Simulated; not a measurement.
**What do other settings change for fluorite-type ZrO2, displaced supercell (96 atoms)?**

The cell holds 96 atoms: 32 Zr and 64 O. Cell: a = 10.140 Å, b = 10.140 Å, c = 10.140 Å, α = 90.0°, β = 90.0°, γ = 90.0°. It derives from ZrO2 (fluorite-type), repeated 2×2×2. Fluorite-type ZrO2 (a = 5.07 Å), 2 x 2 x 2 conventional cells; every coordinate displaced by a Gaussian of 0.09 Å.

Geometry: as built.

Reference run: Kohn-Sham DFT, PBE, PAW (set soft_2), plane waves, cutoff 420 eV, Γ point, fixed occupations.

| Item | Value |
| --- | --- |
| r.m.s. force component | 1.954 eV/Å |
| pressure | 14.59 GPa |
| gap (highest filled to lowest empty level) | 1.955 eV |
| SCF cycles | 10 |
| time | 3.2 min on 4 threads of Arm Neoverse V2, shared host |

Q: Estimate how much each variant changes the results, and its time and memory.
- k-mesh 2×2×2
- support functions medium
- functional PBE0
- accuracy high
- support functions low
- own harder PAW set (930 eV)
- cutoff 500 eV
- functional r2SCAN (500 eV)
- hamiltonian.xc = "pbesol" and magnetization.spin_polarized = true

Each row is set against the plane-wave reference (Kohn-Sham DFT, PBE, PAW (set soft_2), plane waves; r.m.s. force component 1.95 eV/Å). Energies are set beside the reference only for runs with its functional, potentials and electron count. The program adds a Pulay correction for the finite basis to its stress, so pressure follows the cutoff otherwise than in a code without one. Times are for 4 threads of Arm Neoverse V2, shared host. The reference's time includes Bader charges and grids, which some other runs skip.

```
                                                                run  Δ force, r.m.s. (meV/Å)  share of r.m.s. force (%)  Δ energy (meV/atom)  Δ pressure (GPa)  Δ gap (eV)  cycles     time  host memory (GiB)
                                                          reference                        -                          -                    -                 -           -      10  3.2 min                1.6
                                                       k-mesh 2×2×2                     51.8                       2.65                -20.4            -0.445      0.0644       9  3.2 min                5.9
                                           support functions medium                     2.16                      0.111                -5.11           -7.0e-4     -3.0e-4      12  2.4 min                3.7
                                                    functional PBE0                      135                       6.91                    -             -6.60        2.12      20  5.4 min                4.2
                                                      accuracy high                    0.006                     3.0e-4                    0                 0           0      13     26 s                1.7
                                              support functions low                     2.14                      0.110                -5.11            9.0e-4     -1.0e-4      11  2.2 min                3.7
                                        own harder PAW set (930 eV)                     2.52                      0.129                    -           -0.0035     -6.0e-4      12     62 s                4.8
                                                      cutoff 500 eV                     1.85                     0.0949                -3.66            0.0105      2.0e-4      10     24 s                2.0
                                         functional r2SCAN (500 eV)                     98.2                       5.02                    -             -3.61       0.339      10     43 s                3.1
hamiltonian.xc = "pbesol" and magnetization.spin_polarized = true §                     54.1                       2.77                    -             -7.62     -0.0503      12  2.2 min                2.6
```

§ No starting moments were typed, so this run doesn't test for magnetism.

Among the changes of functional, dispersion, potentials or spin set against this reference that can be judged, functional PBE0 moves the forces most, by 135 meV/Å r.m.s. (6.9 %). Left aside, for changing more than the model or being in doubt: hamiltonian.xc = "pbesol" and magnetization.spin_polarized = true (54 meV/Å). Among numerical settings the force difference runs from 0.006 meV/Å (accuracy high) to 52 meV/Å (k-mesh 2×2×2). The tighter setting k-mesh 2×2×2 moves forces by 2.7 %, so the reference isn't converged in that respect. Differences between support functions and plane waves include what basis error the plane-wave run still has. The gap changes by +2.12 eV with PBE0. 

[Logs are printed without paths, hosts, clocks, repeated set-up lines and the standing remarks that a program may print on its own settings, such as how far it seeks lower states.]

[Hosts, paths, dates, database ids (printed as entryN), source tags and the programs' standing remarks are cut or masked in the printed files.]
